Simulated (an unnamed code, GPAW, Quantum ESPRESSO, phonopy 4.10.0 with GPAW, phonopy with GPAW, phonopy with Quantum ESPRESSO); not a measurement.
# CdAgCl3 (Pm-3m): modes at Γ in several programs, part 2 of 2

Is this structure of CdAgCl3 (Pm-3m) stable at the zone centre, and do the programs agree?

Quantum ESPRESSO 7.5; DFT LDA, plane waves, GBRV ultrasoft pseudopotentials (first level; the others are named where they enter).

So far, highest optical zone-centre mode (no LO-TO term) (cm⁻¹): step 5 (from forces to phonons, Quantum ESPRESSO LDA (own cell)) 327.

The structure was built from a prototype and need not be the compound's stable phase.

### 7. From forces to phonons, GPAW LDA

Level of this step: DFT LDA, scalar-relativistic, plane waves, GPAW PAW setups (phonopy 4.10.0 with GPAW).

File phonons.py:

```python
import numpy as np
import phonopy

ph = phonopy.load('phonopy_disp.yaml', produce_fc=False, is_nac=False)
f = np.load('forces.npy')
ph.forces = f - f.mean(axis=1, keepdims=True)
ph.produce_force_constants()
ph.symmetrize_force_constants()
ph.run_qpoints([[0, 0, 0]])
print('THz', np.round(ph.qpoints.frequencies[0], 3))
ph.set_irreps([0, 0, 0], degeneracy_tolerance=0.05)
ph.show_irreps()
```

Command:

```
$ python phonons.py
```

The program printed:

```text
THz [-3.081 -3.081 -3.081 -3.033 -3.033 -3.033 -0.     0.     0.     1.417
  1.417  1.417  9.633  9.633  9.633]

-------------------------------
  Irreducible representations
-------------------------------
q-point: [0. 0. 0.]
Point group: m-3m
Point group at q-point: m-3m

Original rotation matrices:

     1         2         3         4         5         6
 --------  --------  --------  --------  --------  --------
  1  0  0  -1  0  0   0 -1  0   0  1  0  -1  0  0   1  0  0
  0  1  0   0 -1  0   1  0  0  -1  0  0   0 -1  0   0  1  0
  0  0  1   0  0 -1   0  0  1   0  0 -1   0  0  1   0  0 -1

     7         8         9        10        11        12
 --------  --------  --------  --------  --------  --------
  0  1  0   0 -1  0   1  0  0  -1  0  0   0 -1  0   0  1  0
 -1  0  0   1  0  0   0 -1  0   0  1  0  -1  0  0   1  0  0
  0  0  1   0  0 -1   0  0 -1   0  0  1   0  0 -1   0  0  1

    13        14        15        16        17        18
 --------  --------  --------  --------  --------  --------
 -1  0  0   1  0  0   0  1  0   0 -1  0   0  0  1   0  0 -1
  0  1  0   0 -1  0   1  0  0  -1  0  0   1  0  0  -1  0  0
  0  0 -1   0  0  1   0  0 -1   0  0  1   0  1  0   0 -1  0

    19        20        21        22        23        24
 --------  --------  --------  --------  --------  --------
  0  0  1   0  0 -1   0  0  1   0  0 -1   0  0  1   0  0 -1
  0 -1  0   0  1  0  -1  0  0   1  0  0   0  1  0   0 -1  0
  1  0  0  -1  0  0   0 -1  0   0  1  0  -1  0  0   1  0  0

    25        26        27        28        29        30
 --------  --------  --------  --------  --------  --------
  0  0 -1   0  0  1   0  0 -1   0  0  1   0  0 -1   0  0  1
  1  0  0  -1  0  0   0 -1  0   0  1  0  -1  0  0   1  0  0
  0 -1  0   0  1  0  -1  0  0   1  0  0   0  1  0   0 -1  0

    31        32        33        34        35        36
 --------  --------  --------  --------  --------  --------
  0  0 -1   0  0  1   0  1  0   0 -1  0   1  0  0  -1  0  0
[...]
37        38        39        40        41        42
 --------  --------  --------  --------  --------  --------
[...]
43        44        45        46        47        48
 --------  --------  --------  --------  --------  --------
[...]
Transformation matrix:

 1.000  0.000  0.000
 0.000  1.000  0.000
 0.000  0.000  1.000

Rotation matrices after transformation matrix:

     E         i        C4        S4       C4^2       sgh
 --------  --------  --------  --------  --------  --------
[...]
C4        S4       C4^2       sgh       C2        sgd
 --------  --------  --------  --------  --------  --------
[...]
C4^2       sgh       C2        sgd       C3        S6
 --------  --------  --------  --------  --------  --------
[...]
C2        sgd       C3        S6        C4        S4
 --------  --------  --------  --------  --------  --------
[...]
C3        S6        C2        sgd       C3        S6
 --------  --------  --------  --------  --------  --------
[...]
C4        S4        C3        S6        C4        S4
 --------  --------  --------  --------  --------  --------
[...]
0  1  0   0 -1  0   0  0  1   0  0 -1   0  0  1   0  0 -1
  1  0  0  -1  0  0   1  0  0  -1  0  0   0 -1  0   0  1  0

    C3        S6        C2        sgd       C3        S6
 --------  --------  --------  --------  --------  --------
  0 -1  0   0  1  0  -1  0  0   1  0  0   0 -1  0   0  1  0
  0  0  1   0  0 -1   0  0  1   0  0 -1   0  0 -1   0  0  1
 -1  0  0   1  0  0   0  1  0   0 -1  0   1  0  0  -1  0  0

    C2        sgd       C3        S6        C4        S4
 --------  --------  --------  --------  --------  --------
 -1  0  0   1  0  0   0  1  0   0 -1  0   1  0  0  -1  0  0
  0  0 -1   0  0  1   0  0 -1   0  0  1   0  0 -1   0  0  1
  0 -1  0   0  1  0  -1  0  0   1  0  0   0  1  0   0 -1  0

Character table:

  1 (  -3.081): Not found. Try adjusting tolerance value in IRREPS.
    ( 6,   0.0) ( 6, 180.0) ( 0,   0.0) ( 0,   0.0) ( 2, 180.0) ( 2,   0.0)
    ( 0,   0.0) ( 0,   0.0) ( 2, 180.0) ( 2,   0.0) ( 0,   0.0) ( 0,   0.0)
    ( 2, 180.0) ( 2,   0.0) ( 0,   0.0) ( 0,   0.0) ( 0,   0.0) ( 0,   0.0)
    ( 0,   0.0) ( 0,   0.0) ( 0,   0.0) ( 0,   0.0) ( 0,   0.0) ( 0,   0.0)
    ( 0,   0.0) ( 0,   0.0) ( 0,   0.0) ( 0,   0.0) ( 0,   0.0) ( 0,   0.0)
    ( 0,   0.0) ( 0,   0.0) ( 0,   0.0) ( 0,   0.0) ( 0,   0.0) ( 0,   0.0)
    ( 0,   0.0) ( 0,   0.0) ( 0,   0.0) ( 0,   0.0) ( 0,   0.0) ( 0,   0.0)
    ( 0,   0.0) ( 0,   0.0) ( 0,   0.0) ( 0,   0.0) ( 0,   0.0) ( 0,   0.0)

  7 (  -0.000): T1u
    ( 3,   0.0) ( 3, 180.0) ( 1,   0.0) ( 1, 180.0) ( 1, 180.0) ( 1,   0.0)
    ( 1,   0.0) ( 1, 180.0) ( 1, 180.0) ( 1,   0.0) ( 1, 180.0) ( 1,   0.0)
    ( 1, 180.0) ( 1,   0.0) ( 1, 180.0) ( 1,   0.0) ( 0,   0.0) ( 0,   0.0)
    ( 1, 180.0) ( 1,   0.0) ( 0,   0.0) ( 0,   0.0) ( 1,   0.0) ( 1, 180.0)
    ( 0,   0.0) ( 0,   0.0) ( 1, 180.0) ( 1,   0.0) ( 0,   0.0) ( 0,   0.0)
    ( 1,   0.0) ( 1, 180.0) ( 0,   0.0) ( 0,   0.0) ( 1,   0.0) ( 1, 180.0)
    ( 0,   0.0) ( 0,   0.0) ( 1, 180.0) ( 1,   0.0) ( 0,   0.0) ( 0,   0.0)
    ( 1, 180.0) ( 1,   0.0) ( 0,   0.0) ( 0,   0.0) ( 1,   0.0) ( 1, 180.0)

 10 (   1.417): T1u
[...]
13 (   9.633): T1u
    ( 3,   0.0) ( 3, 180.0) ( 1,   0.0) ( 1, 180.0) ( 1, 180.0) ( 1,   0.0)
    ( 1,   0.0) ( 1, 180.0) ( 1, 180.0) ( 1,   0.0) ( 1, 180.0) ( 1,   0.0)
    ( 1, 180.0) ( 1,   0.0) ( 1, 180.0) ( 1,   0.0) ( 0,   0.0) ( 0,   0.0)
    ( 1, 180.0) ( 1,   0.0) ( 0,   0.0) ( 0,   0.0) ( 1,   0.0) ( 1, 180.0)
    ( 0,   0.0) ( 0,   0.0) ( 1, 180.0) ( 1,   0.0) ( 0,   0.0) ( 0,   0.0)
    ( 1,   0.0) ( 1, 180.0) ( 0,   0.0) ( 0,   0.0) ( 1,   0.0) ( 1, 180.0)
    ( 0,   0.0) ( 0,   0.0) ( 1, 180.0) ( 1,   0.0) ( 0,   0.0) ( 0,   0.0)
    ( 1, 180.0) ( 1,   0.0) ( 0,   0.0) ( 0,   0.0) ( 1,   0.0) ( 1, 180.0)
```

Worked out from the results:

* highest optical zone-centre mode (no LO-TO term): 321.3 cm⁻¹
* lowest optical zone-centre mode: -102.8 cm⁻¹

No LO-TO term; unit eigenvectors of the mass-weighted matrix. The modes at Γ (shares of kinetic energy by element, %) (negative means imaginary):

```csv
mode,frequency (cm⁻¹),Ag %,Cd %,Cl %
1,-102.8,43,0,57
2,-102.8,43,0,57
3,-102.8,43,0,57
4,-101.2,0,0,100
5,-101.2,0,0,100
6,-101.2,0,0,100
7,0.0,33,34,33
8,0.0,33,34,33
9,0.0,33,34,33
10,47.3,24,51,25
11,47.3,24,51,25
12,47.3,24,51,25
13,321.3,0,15,85
14,321.3,0,15,85
15,321.3,0,15,85
```

The highest optical mode goes from 327 cm⁻¹ in the first level to 321 cm⁻¹ in the same cell.

### 8. The two compared: Quantum ESPRESSO LDA GBRV ultrasoft 40 (own cell) and GPAW LDA 600

Modes are matched by rank at each shared wavevector, so modes of unlike symmetry can be paired where their order differs.

Numbers from this step:

```yaml
root_mean_square_difference: 3.33 cm⁻¹
largest_difference: 5.53 cm⁻¹
```

Mode numbers are those of the first run; the acoustic modes at Γ are left out. Frequencies side by side, by row:

```csv
q (reciprocal lattice),mode,Quantum ESPRESSO LDA GBRV ultrasoft 40 (own cell) (cm⁻¹),GPAW LDA 600 (cm⁻¹)
0 0 0,1,-104,-102.8
0 0 0,2,-104,-102.8
0 0 0,3,-104,-102.8
0 0 0,4,-103.2,-101.2
0 0 0,5,-103.2,-101.2
0 0 0,6,-103.2,-101.2
0 0 0,10,44.39,47.28
0 0 0,11,44.39,47.28
0 0 0,12,44.39,47.28
0 0 0,13,326.8,321.3
0 0 0,14,326.8,321.3
0 0 0,15,326.8,321.3
```

The largest difference on the solved modes is 5.5 cm⁻¹, 1.7 % of the first level's highest frequency, between 327 and 321 cm⁻¹ as paired by rank.

### 9. Forces on displaced atoms, GPAW LDA szp(dzp)

Atomic orbitals (szp(dzp)) on a grid make a smaller and less complete basis than plane waves.

This step: DFT LDA, scalar-relativistic, numerical atomic orbitals (szp(dzp)), GPAW PAW setups (GPAW 26.7.0).

File forces.py:

```python
import os
import numpy as np
from ase.io import read, write
from gpaw import GPAW, FermiDirac
from glob import glob
from ase.parallel import parprint, world

def calculator(label):
    return GPAW(mode='lcao', basis='szp(dzp)', h=0.14, xc='LDA', kpts={'size': (6, 6, 6), 'gamma': True},
                occupations=FermiDirac(0.01), convergence={'density': 1e-7}, maxiter=200, txt=label + '.txt')

forces = []
for name in sorted(glob('POSCAR-*')):
    atoms = read(name, format='vasp')
    atoms.calc = calculator(name.replace('POSCAR', 'disp'))
    forces.append(atoms.get_forces())
    parprint(name, 'energy', round(atoms.get_potential_energy(), 6), 'eV  largest force', round(float(abs(forces[-1]).max()), 5), 'eV/A', flush=True)
if world.rank == 0:
    np.save('forces.npy', np.array(forces))
```

File POSCAR:

```
Ag Cd Cl
 1.0000000000000000
     4.9705370999999987    0.0000000000000000    0.0000000000000000
     0.0000000000000000    4.9705370999999987    0.0000000000000000
     0.0000000000000000    0.0000000000000000    4.9705370999999987
 Ag  Cd  Cl 
   1   1   3
Direct
  0.0000000000000000  0.0000000000000000  0.0000000000000000
  0.5000000000000000  0.5000000000000000  0.5000000000000000
  0.5000000000000000  0.5000000000000000  0.0000000000000000
  0.5000000000000000  0.0000000000000000  0.5000000000000000
  0.0000000000000000  0.5000000000000000  0.5000000000000000
```

File displace.py:

```python
import phonopy
from phonopy.interface.calculator import read_crystal_structure, write_supercells_with_displacements

cell, info = read_crystal_structure('POSCAR', interface_mode='vasp')
ph = phonopy.Phonopy(cell, supercell_matrix=[1, 1, 1], primitive_matrix='P')
ph.generate_displacements(distance=0.02)
write_supercells_with_displacements('vasp', ph.supercell, ph.supercells_with_displacements)
ph.save('phonopy_disp.yaml')
print(len(ph.supercells_with_displacements), 'displaced supercells of', len(ph.supercell), 'atoms')
```

Command:

```
$ python displace.py
$ mpirun -n 4 gpaw python forces.py
```

The program printed:

```text
POSCAR-001 energy -11.956539 eV  largest force 0.03664 eV/A
POSCAR-002 energy -11.954713 eV  largest force 0.18353 eV/A
POSCAR-003 energy -11.955436 eV  largest force 0.16407 eV/A
```

Worked out from the results:

```
net force left over, by displaced cell : 5.00e-4, 0.00147, 0.01013 eV/Å
```

The largest force components lie between 0.037 and 0.18 eV/Å.

### 10. From forces to phonons, GPAW LDA szp(dzp)

phonons.py is that of step 7.

Command:

```
$ python phonons.py
```

The program printed:

```text
THz [-3.901 -3.901 -3.901 -3.637 -3.637 -3.637  0.     0.     0.     0.874
  0.874  0.874  9.938  9.938  9.938]

-------------------------------
  Irreducible representations
-------------------------------
q-point: [0. 0. 0.]
Point group: m-3m
Point group at q-point: m-3m

Original rotation matrices:

     1         2         3         4         5         6
 --------  --------  --------  --------  --------  --------
  1  0  0  -1  0  0   0 -1  0   0  1  0  -1  0  0   1  0  0
  0  1  0   0 -1  0   1  0  0  -1  0  0   0 -1  0   0  1  0
  0  0  1   0  0 -1   0  0  1   0  0 -1   0  0  1   0  0 -1

     7         8         9        10        11        12
 --------  --------  --------  --------  --------  --------
[...]
13        14        15        16        17        18
 --------  --------  --------  --------  --------  --------
[...]
37        38        39        40        41        42
[...]
43        44        45        46        47        48
[...]
Transformation matrix:

 1.000  0.000  0.000
 0.000  1.000  0.000
[...]
C2        sgd       C3        S6        C4        S4
[...]
C3        S6        C2        sgd       C3        S6
[...]
C4        S4        C3        S6        C4        S4
[...]
C3        S6        C2        sgd       C3        S6
 --------  --------  --------  --------  --------  --------
[...]
C2        sgd       C3        S6        C4        S4
 --------  --------  --------  --------  --------  --------
[...]
0  0 -1   0  0  1   0  0 -1   0  0  1   0  0 -1   0  0  1
  0 -1  0   0  1  0  -1  0  0   1  0  0   0  1  0   0 -1  0

Character table:

  1 (  -3.901): T2u
    ( 3,   0.0) ( 3, 180.0) ( 1, 180.0) ( 1,   0.0) ( 1, 180.0) ( 1,   0.0)
    ( 1, 180.0) ( 1,   0.0) ( 1, 180.0) ( 1,   0.0) ( 1,   0.0) ( 1, 180.0)
    ( 1, 180.0) ( 1,   0.0) ( 1,   0.0) ( 1, 180.0) ( 0,   0.0) ( 0,   0.0)
[...]
4 (  -3.637): T1u
[...]
7 (  -0.000): T1u
[...]
10 (   0.874): T1u
[...]
13 (   9.938): T1u
[...]
( 0,   0.0) ( 0,   0.0) ( 1, 180.0) ( 1,   0.0) ( 0,   0.0) ( 0,   0.0)
    ( 1, 180.0) ( 1,   0.0) ( 0,   0.0) ( 0,   0.0) ( 1,   0.0) ( 1, 180.0)
```

Numbers from this step:

* highest optical zone-centre mode (no LO-TO term): 331.5 cm⁻¹
* lowest optical zone-centre mode: -130.1 cm⁻¹

No LO-TO term; unit eigenvectors of the mass-weighted matrix. The modes at Γ (shares of kinetic energy by element, %) (negative means imaginary):

```csv
mode,frequency (cm⁻¹),symmetry,Ag %,Cd %,Cl %
1,-130.1,T2u,0,0,100
2,-130.1,T2u,0,0,100
3,-130.1,T2u,0,0,100
4,-121.3,T1u,34,1,65
5,-121.3,T1u,34,1,65
6,-121.3,T1u,34,1,65
7,0.0,T1u,33,34,33
8,0.0,T1u,33,34,33
9,0.0,T1u,33,34,33
10,29.1,T1u,33,49,18
11,29.1,T1u,33,49,18
12,29.1,T1u,33,49,18
13,331.5,T1u,0,16,84
14,331.5,T1u,0,16,84
15,331.5,T1u,0,16,84
```

Displacements in mode 2 (-130.1 cm⁻¹), the largest set to 1:
```
Ag1  0.00  0.00  0.00
Cd2  0.00  0.00  0.00
Cl3  0.02 -0.02  0.00
Cl4 -0.02  0.00  1.00
Cl5  0.00  0.02 -1.00
```

Displacements in mode 6 (-121.3 cm⁻¹), the largest set to 1:
```
Ag1  0.59  0.00  0.00
Cd2  0.10  0.00  0.00
Cl3 -1.00  0.00  0.00
Cl4 -1.00  0.00  0.00
Cl5 -0.12  0.00  0.00
```

The highest optical mode goes from 327 cm⁻¹ in the first level to 332 cm⁻¹ in the same cell.

### 11. The two compared: Quantum ESPRESSO LDA GBRV ultrasoft 40 (own cell) and GPAW LDA szp(dzp)

Modes are paired by rank here, not by symmetry.

Worked out from the results:

| Item | Value |
| --- | --- |
| root-mean-square difference | 17.8 cm⁻¹ |
| largest difference | 26.14 cm⁻¹ |

Mode numbers are those of the first run; the acoustic modes at Γ are left out. Frequencies side by side, by row:

```csv
q (reciprocal lattice),mode,Quantum ESPRESSO LDA GBRV ultrasoft 40 (own cell) (cm⁻¹),GPAW LDA szp(dzp) (cm⁻¹)
0 0 0,1,-104,-130.1
0 0 0,2,-104,-130.1
0 0 0,3,-104,-130.1
0 0 0,4,-103.2,-121.3
0 0 0,5,-103.2,-121.3
0 0 0,6,-103.2,-121.3
0 0 0,10,44.39,29.15
0 0 0,11,44.39,29.15
0 0 0,12,44.39,29.15
0 0 0,13,326.8,331.5
0 0 0,14,326.8,331.5
0 0 0,15,326.8,331.5
```

The largest difference on the solved modes is 26.1 cm⁻¹, 8.0 % of the first level's highest frequency, between 104i and 130i cm⁻¹ as paired by rank.

### 12. All levels side by side

Results are set side by side.

Optical modes at the zone centre, no LO-TO term. Levels:

```csv
level,volume (Å³/atom),highest (cm⁻¹),median (cm⁻¹),lowest optical (cm⁻¹),imaginary modes
Quantum ESPRESSO LDA GBRV ultrasoft 40 (own cell),24.56,326.8,-29.4,-104,6
GPAW LDA 600,24.56,321.3,-26.9,-102.8,6
GPAW LDA szp(dzp),24.56,331.5,-46.1,-130.1,6
```

The highest mode spans 321.3 to 331.5 cm⁻¹ over the rows.

### 13. Outcome

| Property | Result |
| --- | --- |
| space group after relaxation | Pm-3m |
| highest and lowest optical mode, Quantum ESPRESSO LDA GBRV ultrasoft 40 (own cell) | 327 and -104 cm⁻¹ |
| highest and lowest optical mode, GPAW LDA 600 | 321 and -103 cm⁻¹ |
| highest and lowest optical mode, GPAW LDA szp(dzp) | 332 and -130 cm⁻¹ |
| highest optical zone-centre mode (no LO-TO term) (first level) | 326.8 cm⁻¹ |

What this shows: With Quantum ESPRESSO LDA the optical modes of CdAgCl3 at the zone centre run from 104i to 327 cm⁻¹, so the structure is a saddle point at this level. Without the LO-TO term the highest polar mode is the transverse one. In the first level's cell, GPAW LDA 600 misses Quantum ESPRESSO LDA GBRV ultrasoft 40 by 1.0 %, and GPAW LDA szp(dzp), the farthest, misses it by 5.4 % of its highest frequency (root mean square). GPAW LDA 600 and GPAW LDA szp(dzp) stand 6.1 % apart by the same measure. Imaginary modes count as negative numbers here; near zero a small change of the force constants moves a frequency far, so these shares overstate differences in soft modes and another measure could rank the levels otherwise. Where modes are paired by rank, a crossing of modes can hide larger changes than these shares show. Every level has imaginary modes at the zone centre, so this structure is a saddle point. No LO-TO term was added to the displaced-cell results, so polar modes near Γ lack their splitting. These are harmonic frequencies at zero temperature: anharmonic shifts and linewidths and thermal expansion are left out. The unnamed code's run uses PAW files made for PBE under another functional. The structure is a hypothetical one, built on a prototype.

[Host names and launcher messages were left out of these logs when they were recorded.]

[Logs are printed without paths, hosts, clocks, repeated set-up lines and the standing remarks that a program may print on its own settings, such as how far it seeks lower states.]

[Hosts, paths, dates, database ids (printed as entryN), source tags and the programs' standing remarks are cut or masked in the printed files.]
